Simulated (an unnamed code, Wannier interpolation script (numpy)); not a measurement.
**honeycomb Sb sheet capped with Br on both sides: topological class of the filled bands**

Aim: the topological invariants of the filled bands of honeycomb Sb sheet capped with Br on both sides with spin–orbit coupling.

Main program and level: unnamed code; PBE, plane waves, spinors with spin–orbit coupling.

## 1. The starting structure

The cell holds 4 atoms: 2 Sb and 2 Br. Cell: a = 5.097 Å, b = 5.097 Å, c = 18.330 Å, α = 90.0°, β = 90.0°, γ = 120.0°. own sheet built from covalent radii, 13 A of vacuum; start for a relaxation. Vacuum lies along c.

 

## 2. Coarse relaxation

The built sheet is only a guess, so atoms and in-plane cell are relaxed first, cheaply: no spin–orbit coupling and a coarse mesh. The height of the cell is held.

The input, input.yaml:

```yaml
crystal:
  lattice:
    - [5.096572, 0.0, 0.0]
    - [-2.548286, 4.413761, 0.0]
    - [0.0, 0.0, 18.33]
  atoms:
    - { symbol: Sb, position: [0.33333333, 0.66666667, 0.50409165] }
    - { symbol: Sb, position: [0.66666667, 0.33333333, 0.49590835] }
    - { symbol: Br, position: [0.33333333, 0.66666667, 0.64539007] }
    - { symbol: Br, position: [0.66666667, 0.33333333, 0.35460993] }
kpoints:
  mp_grid: { grid: [4, 4, 1] }
scf:
  occupations: { method: fermi_dirac, width: 0.05 }
  max_iter: 100
  lower_state_search: "off"
hamiltonian:
  xc: pbe
  pseudopotentials: { kind: paw, paw: { folder: soft_1 } }
relax:
  adjacent_minimum: "off"
  f_tol: 0.05
  max_steps: 40
  cell: { fix: [c, alpha, beta] }
```

Started as:

```
$ dft run input.yaml --threads 4 --pin off --max-ram 10240MiB --backend cpu --events-out ev --progress --plain --runs-dir out
```

Numbers of over 12 decimals in the logs are rounded to 6 here.

Output:

```text
Engine: dft, x86_64-unknown-linux-gnu
Pseudopotentials: kind: paw
Pseudopotential: Sb, paw, valence charge 15, recommended cutoff 420 eV (normal), soft_1/Sb.paw
Pseudopotential: Br, paw, valence charge 7, recommended cutoff 420 eV (normal), soft_1/Br.paw
Functional definition: PBE
  parameter kappa = 0.804
  parameter beta = 0.066725
  exchange = pbe_x(kappa = kappa, mu = beta*pi^2/3)
[...]
cell:  # Å, volume = 437.7608 Å³
    - [5.251361, 0.0, 0]
    - [-2.625680, 4.547812, 0]
    - [0, 0, 18.33]
  atoms:
    - { symbol: Sb, position: [0.333333, 0.666667, 0.497357] }
    - { symbol: Sb, position: [0.666667, 0.333333, 0.502643] }
    - { symbol: Br, position: [0.333333, 0.666667, 0.637673] }
    - { symbol: Br, position: [0.666667, 0.333333, 0.362327] }
[key lines of the parts left out:]
SCF converged after 7 iterations
Free energy (F): -18536.700993 eV
Fermi energy:    -1.590917 eV
P = ⅓ Tr σ = -0.0235 GPa (-0.235 kbar)
```

The job ended after 4 s (4 threads of Intel Xeon 6975P-C (Granite Rapids), shared host; peak memory 0.67 GiB; 11 s of CPU time).

Step by step:

```tsv
step	energy less that of the first step (eV)	largest force component (eV/Å)	pressure (GPa)	volume (Å³)
1	0.0000	0.4696	0.34	412.33
2	-0.1589	0.1722	0.22	426.82
3	-0.1740	0.0432	0.08	430.89
4	-0.1767	0.0501	0.01	435.13
5	-0.1773	0.0406	-0.02	437.76
6*	-0.1779	0.0410	-0.02	437.76
```

Relaxation steps marked * repeat the geometry before them on a plane-wave basis chosen anew for their cell, so energy and pressure can jump there.

The run keeps the 12 symmetry operations that it works with, so distortions that break them were not tested.

```tsv
cell as run	before	after	change
a (Å)	5.097	5.251	+3.0 %
b (Å)	5.097	5.251	+3.0 %
```

The atoms that moved most (Å, along periodic axes as changes of fractional coordinates times the final cell, across vacuum about the mean position):

```tsv
atom	dx	dy	dz	length
Br4	0.000	0.000	0.141	0.141
Br3	0.000	0.000	-0.141	0.141
Sb1	0.000	0.000	-0.123	0.123
Sb2	0.000	0.000	0.123	0.123
```

## 3. Relaxation

A finer mesh and a tighter force limit carry the relaxation on; a new start also renews the basis for the changed cell.

input.yaml, the sections that differ from step 2:

```yaml
crystal:
  lattice:
    - [5.2513609491, 0.0, 0.0]
    - [-2.6256804745, 4.5478119863, 0.0]
    - [0.0, 0.0, 18.33]
  atoms:
    - { symbol: Sb, position: [0.3333333333, 0.6666666667, 0.4973565303] }
    - { symbol: Sb, position: [0.6666666667, 0.3333333333, 0.5026434697] }
    - { symbol: Br, position: [0.3333333333, 0.6666666667, 0.6376732184] }
    - { symbol: Br, position: [0.6666666667, 0.3333333333, 0.3623267816] }
kpoints:
  mp_grid: { grid: [5, 5, 1] }
relax:
  adjacent_minimum: "off"
  f_tol: 0.01
  max_steps: 60
  cell: { fix: [c, alpha, beta] }
# scf, hamiltonian: as in step 2
```

Output:

```text
[...]
Crystal: 4 atoms, lattice volume = 437.761 Å³
Basis set: ecut = 420 eV, 8539 PW (Γ), exchange–correlation on 72×72×250 points (8 copies of the dense FFT grid, shifted against one another)
Bands: 27, of which v1, the nominal top of the filled ones, is band 22 counted from 1 (21 counted from 0)
Symmetry: 12 space group operations
[...]
k-points: 5 of 25
[...]
--- Relaxed structure (4 steps of the walk, 2 accepted, 1 SCFs on fresh bases) ---
[...]
cell:  # Å, volume = 436.8771 Å³
    - [5.246058, -2.8838232197940024e-11, 0]
    - [-2.623029, 4.543220, 0]
    - [0, 0, 18.33]
  atoms:
    - { symbol: Sb, position: [0.333333, 0.666667, 0.497768] }
    - { symbol: Sb, position: [0.666667, 0.333333, 0.502232] }
    - { symbol: Br, position: [0.333333, 0.666667, 0.637792] }
    - { symbol: Br, position: [0.666667, 0.333333, 0.362208] }
[key lines of the parts left out:]
SCF converged after 4 iterations
Free energy (F): -18536.729689 eV
Fermi energy:    -1.525550 eV
P = ⅓ Tr σ = -0.0109 GPa (-0.109 kbar)
```

It took 3.2 s on 4 threads; peak memory 0.74 GiB.

The steps of the relaxation:

```tsv
step	energy less that of the first step (eV)	largest force component (eV/Å)	pressure (GPa)	volume (Å³)
1	0.0000	0.0627	-0.06	437.76
2	0.0063	0.0938	-0.01	436.12
3	0.0082	0.3016	0.20	436.66
4	-0.0006	0.0028	-0.01	436.88
5*	-0.0006	0.0028	-0.01	436.88
```

Relaxation steps marked * repeat the geometry before them on a plane-wave basis chosen anew for their cell, so energy and pressure can jump there. Relaxation steps 2, 3 were tried and not accepted.

The run keeps the 12 symmetry operations that it works with, so distortions that break them were not tested.

```tsv
cell as run	before	after	change
a (Å)	5.251	5.246	-0.1 %
b (Å)	5.251	5.246	-0.1 %
```

## 4. SCF on spinors, the unnamed code

Spin–orbit coupling can change the order of the bands, so the run uses two-component states.

The input, input.yaml:

```yaml
crystal:
  lattice:
    - [5.2460581362, 0.0, 0.0]
    - [-2.6230290681, 4.5432196157, 0.0]
    - [0.0, 0.0, 18.33]
  atoms:
    - { symbol: Sb, position: [0.3333333333, 0.6666666667, 0.4977680333] }
    - { symbol: Sb, position: [0.6666666667, 0.3333333333, 0.5022319667] }
    - { symbol: Br, position: [0.3333333333, 0.6666666667, 0.6377916941] }
    - { symbol: Br, position: [0.6666666667, 0.3333333333, 0.3622083059] }
kpoints:
  mp_grid: { grid: [5, 5, 1] }
  band_path:
    path:
      - [0.0, 0.0, 0.0]
      - [0.5, 0.0, 0.0]
      - [0.3333333333, 0.3333333333, 0.0]
      - [0.0, 0.0, 0.0]
    npoints: 15
scf:
  occupations: { method: fermi_dirac, width: 0.05 }
  n_extra_bands: 10
  max_iter: 120
  lower_state_search: "off"
hamiltonian:
  xc: pbe
  pseudopotentials: { kind: paw_fr, paw: { folder: soft_1 } }
magnetization:
  noncollinear: true
  spin_orbit: true
output:
  write_bands: true
  eigenvalues: true
checkpoint:
  write: ck
```

Output:

```text
[...]
non-collinear run that drives no moment, with spin-orbit: no starting moment large enough to seed its density (crystal.atoms[].spin), no starting occupations that ask for one, no magnetisation constraint and no magnetic field, so the semilocal B_xc is pinned to zero
Crystal: 4 atoms, lattice volume = 436.877 Å³
Basis set: ecut = 420 eV, 8539 PW (Γ)
[...]
k-point 0: bands = [... 40 lower, -3.4677, -3.4677, -3.0964, -3.0964, -0.9355, -0.9355, -0.5143, -0.5143, ... 6 higher]
  k-point 1: bands = [... 40 lower, -3.4388, -3.4388, -3.1422, -3.1422, -0.7571, -0.7571, -0.2849, -0.2849, ... 6 higher]
  k-point 2: bands = [... 40 lower, -3.4453, -3.4453, -3.0837, -3.0837, -0.2443, -0.2443, 0.0917, 0.0917, ... 6 higher]
  k-point 4: bands = [... 40 lower, -3.5898, -3.5898, -2.3016, -2.3016, -0.6403, -0.6403, 0.1631, 0.1631, ... 6 higher]
[key lines of the parts left out:]
SCF converged after 8 iterations
Magnetization: |M| = 0.0000 μB,  M = (+0.0000, +0.0000, +0.0000) μB
Free energy (F): -18542.281591 eV
Fermi energy:    -1.581304 eV
```

Wall time 19 s (4 threads); peak memory 1.9 GiB.

Numbers from this step:

| Quantity | Value |
| --- | --- |
| Fermi energy | -1.581 eV |
| gap, the smaller of mesh and path | 0.408 eV |

The run, held to time reversal, converged; its Fermi energy lies at -1.58 eV on this program's zero.

## 5. Topological invariants

The run restarts from the converged density, follows the filled states over planes of the zone, and reads parities where the symmetry of the state allows it.

input.yaml: that of step 4 with these lines changed.

```diff
@@ -12,9 +12,2 @@
   mp_grid: { grid: [5, 5, 1] }
-  band_path:
-    path:
-      - [0.0, 0.0, 0.0]
-      - [0.5, 0.0, 0.0]
-      - [0.3333333333, 0.3333333333, 0.0]
-      - [0.0, 0.0, 0.0]
-    npoints: 15
 scf:
@@ -30,6 +23,5 @@
   spin_orbit: true
+checkpoint:
+  read: ck
 output:
-  write_bands: true
-  eigenvalues: true
-checkpoint:
-  write: ck
+  topological_invariants: true
```

Output:

```text
[...]
Crystal: 4 atoms, lattice volume = 436.877 Å³
Basis set: ecut = 420 eV, 8539 PW (Γ)
Bands: 54, of which v1, the nominal top of the filled ones, is band 44 counted from 1 (43 counted from 0)
Symmetry: 12 space group operations + 12 with time reversal
[...]
k-points: 5 of 25
[...]
--- Topological invariants of the lowest 44 bands, as many as the electrons (of this functional, at the state reached) ---
  two sampled axes: the sheet's index is ν = 1
  bands 44 and 45 are separated throughout the plane, as estimated from the states at the SCF's k-points
  smallest direct gap kept (no minimum is searched for): 0.4110 eV, known to 6.7e-4 eV, at k = (0.3354, 0.3354, 0.0000) in reciprocal vectors
  plane       ν
  k3 = 0      1
[key lines of the parts left out:]
Converged-ψ floor refinement (derivative, response, wavefunction or occupation consumer): ⟨swp⟩=8.6  Hψ=1187  notcnv=0
SCF converged after 3 iterations
Magnetization: |M| = 0.0000 μB,  M = (+0.0000, +0.0000, +0.0000) μB
Free energy (F): -18542.281591 eV
Fermi energy:    -1.581382 eV
```

The job ended after 14 s (4 threads; peak memory 1.6 GiB).

Planes of the zone:

```tsv
normal	place	result
b3	centre	ν = 1
```

Odd-parity filled bands at the time-reversal-invariant points:

```tsv
k	odd bands
(0.0, 0.0, 0.0)	20
(0.0, 0.5, 0.0)	22
(0.5, 0.0, 0.0)	22
(0.5, 0.5, 0.0)	22
```

The Z₂ index is 1: the filled bands are those of a quantum spin Hall system, with protected edge states across the direct gap.

## 6. What came out

```json
{
  "direct gap between filled and empty bands": "open",
  "Z₂ index of the sheet": "1"
}
```

The Z₂ index is 1: the filled bands are those of a quantum spin Hall system, with protected edge states across the direct gap. Semilocal functionals can invert narrow gaps falsely.

[Logs and program files are shortened in this print: banners, set-up blocks, solver, clock and traceback lines can be left out without a mark of their own.]

[Logs are printed without paths, hosts, clocks, repeated set-up lines and the standing remarks that a program may print on its own settings, such as how far it seeks lower states.]

[Hosts, paths, dates, database ids (printed as entryN), source tags and the programs' standing remarks are cut or masked in the printed files.]

[Where a cell is said to come from a database of computed structures, the database is the Materials Project.]

[Lattice constants of own cells that a recipe calls measured were typed without a cited source.]
